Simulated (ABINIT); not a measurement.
**Beyond one shot: LiH (Fm-3m)**

Aim: iterate the self-energy on LiH (Fm-3m) and follow the gap from cycle to cycle.

Program: ABINIT 10.8.3. Level of theory: PBE and many-body steps on it, plane waves. Results are calculated unless marked as measured.

The database entry behind the starting cell differs from later determinations by our own check (the deuteride, about 0.2 % short), so it need not match the best structure at ambient conditions.

## (1) The structure

Symmetry: Fm-3m, No. 225, cubic system. The conventional cell has a = 4.074 Å, b = 4.074 Å, c = 4.074 Å, α = 90.00°, β = 90.00°, γ = 90.00°. Nearest to Li lie 6 H at 2.04 Å. Nearest to H lie 6 Li at 2.04 Å. Farther neighbours are not listed.

The cell and positions come from the Crystallography Open Database and are kept as given unless a step says otherwise.

## (2) Empty states on the mesh, 6×6×6 mesh, 54 bands

This step: ABINIT 10.8.3; DFT, PBE, plane waves, norm-conserving pseudopotentials.

The sums over transitions need many empty states on a uniform mesh; this step solves for them.

run.abi

```
acell 3*1.0 Angstrom
rprim 
  0.000000000000 2.036750000000 2.036750000000
  2.036750000000 -0.000000000000 2.036750000000
  2.036750000000 2.036750000000 -0.000000000000
ntypat 2
znucl 3 1
natom 2
typat 1 2
xred 
  0.000000000000 0.000000000000 0.000000000000
  0.500000000000 0.500000000000 0.500000000000
pp_dirpath "pseudos"
pseudos "Li.upf, H.upf"
ecut 33
ngkpt 6 6 6
nshiftk 1
shiftk 0 0 0
kptopt 1
chksymbreak 0
irdden 1
istwfk *1
nband 54
prtvol 0
optdriver 6
gwr_task "HDIAGO"
paral_kgb 0
occopt 1
indata_prefix "in"
outdata_prefix "out"
tmpdata_prefix "tmp"
```

On the command line:

```sh
OMP_NUM_THREADS=1 mpirun -n 4 abinit run.abi > log
```

Output:

```text
.Version 10.8.3 of ABINIT. v10.8.2 released Aug 2026.

 Symmetries : space group Fm -3 m (#225); Bravais cF (face-center cubic)
[... echo of the input left out ...]
== DATASET  1 ==================================================================
-   mpi_nproc: 4, omp_nthreads: 1 (-1 if OMP is not activated)

--- !DatasetInfo
iteration_state: {dtset: 1, }
dimensions: {natom: 2, nkpt: 16, mband: 54, nsppol: 1, nspinor: 1, nspden: 1, mpw: 1056, }
cutoff_energies: {ecut:  33.0, pawecutdg:  -1.0, }
[...]
Direct band gap semiconductor
 Fundamental gap:     3.022 (eV)
   VBM:    -0.348 (eV) at k: [ 5.0000E-01,  5.0000E-01,  0.0000E+00]
   CBM:     2.674 (eV) at k: [ 5.0000E-01,  5.0000E-01,  0.0000E+00]
 Direct gap:         3.022 (eV) at k: [ 5.0000E-01,  5.0000E-01,  0.0000E+00]

== END DATASET(S) ==============================================================
================================================================================

 -outvars: echo values of variables after computation  --------
           etotal      0.0000000000E+00
            nband          54
             nkpt          16
          spgroup         225
 [... the other variables as echoed above ...]

 Calculation completed.
```

It took 5.7 s on 4 MPI ranks of Arm Neoverse V2, shared host; peak memory 0.5 GiB; 22 s of CPU time.

This step gave:

```
gap                                                           : 3.022 eV
k of the valence top                                          : 0.5, 0.5, 0
k of the conduction bottom                                    : 0.5, 0.5, 0
least direct gap                                              : 3.022 eV
k points computed                                             : 16
lowest point of the top converged band, above the valence top : 94.5987 eV
```

On this mesh the gap is 3.022 eV.

The density comes from a self-consistent run that is not shown.

## (3) Screening, 6×6×6 mesh, 46 bands, screening to 130.6 eV

The RPA dielectric matrix is built and inverted for each q.

This step: RPA screening on PBE, plane waves, norm-conserving pseudopotentials.

Edit run.abi of step 2 so:

```diff
@@ -20,10 +20,11 @@
 chksymbreak 0
-irdden 1
 istwfk *1
-nband 54
-prtvol 0
-optdriver 6
-gwr_task "HDIAGO"
-paral_kgb 0
 occopt 1
+irdwfk 1
+optdriver 3
+nband 46
+ecuteps 4.8
+inclvkb 2
+awtr 1
+symchi 1
 indata_prefix "in"
```

Output:

```text
.Version 10.8.3 of ABINIT. v10.8.2 released Aug 2026.

 Symmetries : space group Fm -3 m (#225); Bravais cF (face-center cubic)
[... echo of the input left out ...]
== DATASET  1 ==================================================================
-   mpi_nproc: 4, omp_nthreads: 1 (-1 if OMP is not activated)

--- !DatasetInfo
iteration_state: {dtset: 1, }
dimensions: {natom: 2, nkpt: 16, mband: 46, nsppol: 1, nspinor: 1, nspden: 1, mpw: 1056, }
cutoff_energies: {ecut:  33.0, pawecutdg:  -1.0, }
electrons: {nelect:   4.00000000E+00, charge:   0.00000000E+00, occopt:   1.00000000E+00, tsmear:   1.00000000E-02, }

 SCREENING: Calculation of the susceptibility and dielectric matrices

 Based on a program developped by R.W. Godby, V. Olevano, G. Onida, and L. Reining.
 Incorporated in ABINIT by V. Olevano, G.-M. Rignanese, and M. Torrent.
.Using double precision arithmetic ; gwpc =  8

[... cell and pseudopotentials left out ...]
--------------------------------------------------------------------------------

 ==== K-mesh for the wavefunctions ====
 Number of points in the irreducible wedge :    16
[... list of points left out ...]
 Together with 48 symmetry operations and time-reversal symmetry
 yields   216 points in the full Brillouin Zone.

 ==== Q-mesh for the screening function ====
 Number of points in the irreducible wedge :    16
[... list of points left out ...]
 Together with 48 symmetry operations and time-reversal symmetry
 yields   216 points in the full Brillouin Zone.

 setmesh: FFT mesh size selected  =    20x   20x   20
          total number of points  =         8000

 vcoul_init : cutoff-mode = AUXILIARY_FUNCTION
 q-points for optical limit:   1
     1)      0.000010    0.000020    0.000030

- screening: taking advantage of time-reversal symmetry
- Maximum band index for partially occupied states nbvw = 2
- Remaining bands to be divided among processors   nbcw = 44
- Number of bands treated by each node ~11

 Number of electrons calculated from density =    4.0000; Expected =    4.0000
 average of density, n =  0.035077
 r_s =    1.8951
 omega_plasma =   18.0662 [eV]

 calculating chi0 at frequencies [eV] :
  1    0.000000E+00    0.000000E+00
  2    0.000000E+00    1.806615E+01

--------------------------------------------------------------------------------
  q-point number  1        q = ( 0.000000, 0.000000, 0.000000) [r.l.u.]
--------------------------------------------------------------------------------
[... chi0 elements left out ...]
 For q-point:  0.000010 0.000020 0.000030
  dielectric constant =   4.1837
  dielectric constant without local fields =   4.5871

  Average fulfillment of the sum rule on Im[epsilon] for q-point    1 :     80.79  [%]
[... wings left out ...]
  q-point number  2        q = ( 0.166667, 0.000000, 0.000000) [r.l.u.]
--------------------------------------------------------------------------------
[... chi0 elements left out ...]
  Average fulfillment of the sum rule on Im[epsilon] for q-point    2 :     92.11  [%]

 [... 14 further q-points ...]
```

Run time: 3.4 s. Hardware: 4 MPI ranks; peak memory 0.4 GiB; 13 s of CPU time.

Numbers from this step:

```
ε∞ with local fields, on this mesh, along the program's q direction : 4.184
the same without local fields                                       : 4.587
plasma frequency                                                    : 18.07 eV
plane waves in the screening matrix                                 : 59
```

Local fields lower ε∞ by 9 %.

## (4) G0W0

The self-energy is evaluated for the states that the input lists, and the levels follow from it, in one-shot runs by the linearised quasiparticle equation.

This step: G0W0 on PBE, plane waves, norm-conserving pseudopotentials.

Edit run.abi of step 3 so:

```diff
@@ -23,8 +23,17 @@
 irdwfk 1
-optdriver 3
+optdriver 4
 nband 46
+gwcalctyp 0
+ecutsigx 33
+symsigma 1
+nkptgw 2
+kptgw 
+  0.5000000000 0.5000000000 0.0000000000
+  0.0000000000 0.0000000000 0.0000000000
+bdgw 
+  1 5
+  1 6
 ecuteps 4.8
-inclvkb 2
-awtr 1
-symchi 1
+irdscr 1
+ppmodel 1
 indata_prefix "in"
```

Output:

```text
.Version 10.8.3 of ABINIT. v10.8.2 released Aug 2026.

 Symmetries : space group Fm -3 m (#225); Bravais cF (face-center cubic)
[... echo of the input left out ...]
== DATASET  1 ==================================================================
-   mpi_nproc: 4, omp_nthreads: 1 (-1 if OMP is not activated)

--- !DatasetInfo
iteration_state: {dtset: 1, }
dimensions: {natom: 2, nkpt: 16, mband: 46, nsppol: 1, nspinor: 1, nspden: 1, mpw: 1056, }
cutoff_energies: {ecut:  33.0, pawecutdg:  -1.0, }
electrons: {nelect:   4.00000000E+00, charge:   0.00000000E+00, occopt:   1.00000000E+00, tsmear:   1.00000000E-02, }

 SIGMA: Calculation of the GW corrections

 Based on a program developped by R.W. Godby, V. Olevano, G. Onida, and L. Reining.
 Incorporated in ABINIT by V. Olevano, G.-M. Rignanese, and M. Torrent.
.Using double precision arithmetic ; gwpc =  8

[... cell and pseudopotentials left out ...]
--------------------------------------------------------------------------------

 ==== K-mesh for the wavefunctions ====
 Number of points in the irreducible wedge :    16
[... list of points left out ...]
 Together with 48 symmetry operations and time-reversal symmetry
 yields   216 points in the full Brillouin Zone.

 ==== Q-mesh for screening function ====
 Number of points in the irreducible wedge :    16
[... list of points left out ...]
 Together with 48 symmetry operations and time-reversal symmetry
 yields   216 points in the full Brillouin Zone.

 vcoul_init : cutoff-mode = AUXILIARY_FUNCTION
 q-points for optical limit:   1
     1)      0.000010    0.000020    0.000030
 setmesh: FFT mesh size selected  =    30x   30x   30
          total number of points  =        27000

 Number of electrons calculated from density =    4.0000; Expected =    4.0000
 average of density, n =  0.035077
 r_s =    1.8951
 omega_plasma =   18.0662 [eV]

 === KS Band Gaps ===
  >>>> For spin  1
   Minimum direct gap =   3.0221 [eV], located at k-point      :   0.5000  0.5000  0.0000
   Fundamental gap    =   3.0221 [eV], Top of valence bands at :   0.5000  0.5000  0.0000
                                       Bottom of conduction at :   0.5000  0.5000  0.0000
 SIGMA fundamental parameters:
 PLASMON POLE MODEL  1
 number of plane-waves for SigmaX                 1037
 number of plane-waves for SigmaC and W             59
 number of plane-waves for wavefunctions          1037
 number of bands                                    46
 number of independent spin polarizations            1
 number of spinorial components                      1
 number of k-points in IBZ                          16
 number of q-points in IBZ                          16
 number of symmetry operations                      48
 number of k-points in BZ                          216
 number of q-points in BZ                          216
 number of frequencies for dSigma/dE                 9
 frequency step for dSigma/dE [eV]                0.25
 number of omega for Sigma on real axis              0
 max omega for Sigma on real axis  [eV]           0.00
 zcut for avoiding poles [eV]                     0.10

 EPSILON^-1 parameters (SCR file):
 dimension of the eps^-1 matrix on file             59
 dimension of the eps^-1 matrix used                59
 number of plane-waves for wavefunctions          1037
 number of bands                                    46
 number of q-points in IBZ                          16
 number of frequencies                               2
 number of real frequencies                          1
 number of imag frequencies                          1

 matrix elements of self-energy operator (all in [eV])

 Perturbative Calculation

--- !SelfEnergy_ee
iteration_state: {dtset: 1, }
kpoint     : [   0.500,    0.500,    0.000, ]
spin       : 1
KS_gap     :    3.022
QP_gap     :    4.848
Delta_QP_KS:    1.826
data: !SigmaeeData |
     Band     E0 <VxcDFT>   SigX SigC(E0)      Z dSigC/dE  Sig(E)    E-E0       E
        1 -44.599 -25.708 -39.768   5.171   0.786  -0.272 -32.697  -6.989 -51.588
        2  -0.348 -11.307 -14.604   1.635   0.771  -0.296 -12.589  -1.282  -1.630
        3   2.674  -7.646  -3.654  -3.320   0.810  -0.235  -7.102   0.545   3.219
        4  10.239  -8.235  -2.665  -4.483   0.778  -0.285  -7.389   0.846  11.085
        5  10.239  -8.235  -2.665  -4.483   0.778  -0.285  -7.389   0.846  11.085

--- !SelfEnergy_ee
iteration_state: {dtset: 1, }
kpoint     : [   0.000,    0.000,    0.000, ]
spin       : 1
KS_gap     :   20.729
QP_gap     :   22.942
Delta_QP_KS:    2.213
data: !SigmaeeData |
     Band     E0 <VxcDFT>   SigX SigC(E0)      Z dSigC/dE  Sig(E)    E-E0       E
        1 -44.649 -25.626 -39.706   5.175   0.779  -0.284 -32.559  -6.934 -51.583
        2  -5.602  -9.916 -15.613   3.467   0.713  -0.403 -11.505  -1.589  -7.191
        3  15.128 -11.719  -4.658  -6.119   0.662  -0.509 -11.095   0.624  15.752
        4  17.057  -8.963  -2.437  -5.381   0.699  -0.431  -8.163   0.800  17.856
        5  17.057  -8.963  -2.437  -5.381   0.699  -0.431  -8.163   0.800  17.856
        6  17.057  -8.963  -2.437  -5.381   0.699  -0.431  -8.163   0.800  17.856

== END DATASET(S) ==============================================================
================================================================================

 -outvars: echo values of variables after computation  --------
           etotal      0.0000000000E+00
            nband          46
             nkpt          16
          spgroup         225
 [... the other variables as echoed above ...]

 Calculation completed.
```

Run time: 2 s. Hardware: 4 MPI ranks; peak memory 0.12 GiB; 7.6 s of CPU time.

This step gave:

```
G0W0 gap on the points computed              : 4.849 eV
starting gap on the mesh                     : 3.022 eV
k of the valence top                         : 0.5, 0.5, 0
k of the conduction bottom                   : 0.5, 0.5, 0
Z at the valence top                         : 0.771
Z at the conduction bottom                   : 0.81
least direct G0W0 gap on the computed points : 4.849 eV
```

The gap on the mesh goes from 3.02 eV to 4.85 eV, a correction of +1.83 eV.

## (5) evGW0, cycle 1

This step: evGW0 on PBE, plane waves, norm-conserving pseudopotentials.

Edit run.abi of step 4 so:

```diff
@@ -25,11 +25,39 @@
 nband 46
-gwcalctyp 0
+gwcalctyp 10
 ecutsigx 33
 symsigma 1
-nkptgw 2
+nkptgw 16
 kptgw 
+  0.0000000000 0.0000000000 0.0000000000
+  0.1666666667 0.0000000000 0.0000000000
+  0.3333333333 0.0000000000 0.0000000000
+  0.5000000000 0.0000000000 0.0000000000
+  0.1666666667 0.1666666667 0.0000000000
+  0.3333333333 0.1666666667 0.0000000000
+  0.5000000000 0.1666666667 0.0000000000
+  -0.3333333333 0.1666666667 0.0000000000
+  -0.1666666667 0.1666666667 0.0000000000
+  0.3333333333 0.3333333333 0.0000000000
+  0.5000000000 0.3333333333 0.0000000000
+  -0.3333333333 0.3333333333 0.0000000000
   0.5000000000 0.5000000000 0.0000000000
-  0.0000000000 0.0000000000 0.0000000000
+  0.5000000000 0.3333333333 0.1666666667
+  -0.3333333333 0.3333333333 0.1666666667
+  -0.3333333333 0.5000000000 0.1666666667
 bdgw 
-  1 5
+  1 6
+  1 6
+  1 6
+  1 6
+  1 6
+  1 6
+  1 6
+  1 6
+  1 6
+  1 6
+  1 6
+  1 6
+  1 6
+  1 6
+  1 6
   1 6
```

Output:

```text
.Version 10.8.3 of ABINIT. v10.8.2 released Aug 2026.

 Symmetries : space group Fm -3 m (#225); Bravais cF (face-center cubic)
[... echo of the input left out ...]
== DATASET  1 ==================================================================
-   mpi_nproc: 4, omp_nthreads: 1 (-1 if OMP is not activated)

--- !DatasetInfo
iteration_state: {dtset: 1, }
dimensions: {natom: 2, nkpt: 16, mband: 46, nsppol: 1, nspinor: 1, nspden: 1, mpw: 1056, }
cutoff_energies: {ecut:  33.0, pawecutdg:  -1.0, }
electrons: {nelect:   4.00000000E+00, charge:   0.00000000E+00, occopt:   1.00000000E+00, tsmear:   1.00000000E-02, }

 SIGMA: Calculation of the GW corrections

 Based on a program developped by R.W. Godby, V. Olevano, G. Onida, and L. Reining.
 Incorporated in ABINIT by V. Olevano, G.-M. Rignanese, and M. Torrent.
.Using double precision arithmetic ; gwpc =  8

[... cell and pseudopotentials left out ...]
--------------------------------------------------------------------------------

 ==== K-mesh for the wavefunctions ====
 Number of points in the irreducible wedge :    16
[... list of points left out ...]
 Together with 48 symmetry operations and time-reversal symmetry
 yields   216 points in the full Brillouin Zone.

 ==== Q-mesh for screening function ====
 Number of points in the irreducible wedge :    16
[... list of points left out ...]
 Together with 48 symmetry operations and time-reversal symmetry
 yields   216 points in the full Brillouin Zone.

 vcoul_init : cutoff-mode = AUXILIARY_FUNCTION
 q-points for optical limit:   1
     1)      0.000010    0.000020    0.000030
 setmesh: FFT mesh size selected  =    30x   30x   30
          total number of points  =        27000

 Number of electrons calculated from density =    4.0000; Expected =    4.0000
[...]
QP_gap     :    8.065
Delta_QP_KS:    1.926
data: !SigmaeeData |
     Band     E_DFT   <VxcDFT>   E(N-1)  <Hhartree>   SigX  SigC[E(N-1)]    Z     dSigC/dE  Sig[E(N)]  DeltaE  E(N)_pert E(N)_diago
[...]
--- !SelfEnergy_ee
iteration_state: {dtset: 1, }
kpoint     : [  -0.333,    0.500,    0.167, ]
spin       : 1
KS_gap     :    4.164
QP_gap     :    6.038
Delta_QP_KS:    1.874
data: !SigmaeeData |
     Band     E_DFT   <VxcDFT>   E(N-1)  <Hhartree>   SigX  SigC[E(N-1)]    Z     dSigC/dE  Sig[E(N)]  DeltaE  E(N)_pert E(N)_diago
[...]
5    10.849    -8.724    10.849    19.573    -3.145    -4.633     0.769    -0.301    -7.997     0.727    11.577    11.795
        6    16.614    -9.608    16.614    26.222    -2.930    -5.800     0.692    -0.445    -9.001     0.607    17.221    17.491

 New Fermi energy :        2.456719E-02 Ha ,    6.685072E-01 eV
 New Exchange energy :    -1.989130E+00 Ha ,   -5.412699E+01 eV

 === QP Band Gaps ===
  >>>> For spin  1
   Minimum direct gap =   5.3564 [eV], located at k-point      :   0.5000  0.5000  0.0000
   Fundamental gap    =   5.3564 [eV], Top of valence bands at :   0.5000  0.5000  0.0000
                                       Bottom of conduction at :   0.5000  0.5000  0.0000

 writing QP data on file : out_QPS

 Convergence of QP corrections
 >>>>> For spin  1 <<<<<
.  kptgw no:  1; Maximum DeltaE = (  -6.934   0.015) for band index:  1
.  kptgw no:  2; Maximum DeltaE = (  -6.913   0.011) for band index:  1
.  kptgw no:  3; Maximum DeltaE = (  -6.907   0.022) for band index:  1
[...]
.  kptgw no: 15; Maximum DeltaE = (  -6.885   0.013) for band index:  1
.  kptgw no: 16; Maximum DeltaE = (  -6.938   0.020) for band index:  1

== END DATASET(S) ==============================================================
================================================================================

 -outvars: echo values of variables after computation  --------
           etotal      0.0000000000E+00
            nband          46
             nkpt          16
          spgroup         225
 [... the other variables as echoed above ...]

 Calculation completed.
```

Elapsed: 18 s, on 4 MPI ranks; peak memory 0.55 GiB.

This step gave:

```
quasiparticle gap on the mesh                         : 5.357 eV
gap of the density functional on the mesh             : 3.022 eV
k of the valence top                                  : 0.5, 0.5, 0
k of the conduction bottom                            : 0.5, 0.5, 0
Z at the valence top                                  : 0.771
Z at the conduction bottom                            : 0.81
least direct quasiparticle gap on the computed points : 5.357 eV
```

Against G0W0 in ABINIT (6×6×6 mesh, 46 bands, screening to 130.6 eV, Godby-Needs plasmon pole), the gap moves by +0.508 eV. This first cycle still uses the starting levels; it takes the full correction, at all points of the mesh, and its linearised value is 4.849 eV.

## (6) evGW0, cycle 2

The corrected levels of the last cycle go back in.

Edit run.abi of step 5 so:

```diff
@@ -66,2 +66,3 @@
 ppmodel 1
+irdqps 1
 indata_prefix "in"
```

Output:

```text
.Version 10.8.3 of ABINIT. v10.8.2 released Aug 2026.

 Symmetries : space group Fm -3 m (#225); Bravais cF (face-center cubic)
[... echo of the input left out ...]
== DATASET  1 ==================================================================
-   mpi_nproc: 4, omp_nthreads: 1 (-1 if OMP is not activated)

--- !DatasetInfo
iteration_state: {dtset: 1, }
dimensions: {natom: 2, nkpt: 16, mband: 46, nsppol: 1, nspinor: 1, nspden: 1, mpw: 1056, }
cutoff_energies: {ecut:  33.0, pawecutdg:  -1.0, }
[...]
.  kptgw no:  3; Maximum DeltaE = (   0.107   0.002) for band index:  2
[...]
.  kptgw no: 15; Maximum DeltaE = (   0.089  -0.000) for band index:  2
.  kptgw no: 16; Maximum DeltaE = (   0.090  -0.000) for band index:  2

== END DATASET(S) ==============================================================
================================================================================

 -outvars: echo values of variables after computation  --------
           etotal      0.0000000000E+00
            nband          46
             nkpt          16
          spgroup         225
 [... the other variables as echoed above ...]

 Calculation completed.
```

The job ended after 18 s (4 MPI ranks; peak memory 0.55 GiB).

This step gave:

```
quasiparticle gap on the mesh                         : 5.174 eV
gap of the density functional on the mesh             : 3.022 eV
k of the valence top                                  : 0.5, 0.5, 0
k of the conduction bottom                            : 0.5, 0.5, 0
least direct quasiparticle gap on the computed points : 5.174 eV
```

Against the cycle before, the gap moves by −0.183 eV.

[end of part 1 of 3]

[Paths, hosts, dates, memory and timing lines, banners, echoed tables and standing remarks are left out of the program output.]

[Logs are printed without paths, hosts, clocks, repeated set-up lines and the standing remarks that a program may print on its own settings, such as how far it seeks lower states.]

[Runs of the session that timed out or met a known fault of the program may be left out.]

[Hosts, paths, dates, database ids (printed as entryN), source tags and the programs' standing remarks are cut or masked in the printed files.]

[G0W0 gaps are taken among the corrected bands and points alone; a level outside them can change the order at an edge.]

[Where the unnamed code stands beside ABINIT at settings called matched, ABINIT's density can come from a denser mesh and the files from another edition; pairs whose starting gaps differed by over 0.03 eV were left out, so agreement reads better than it is.]
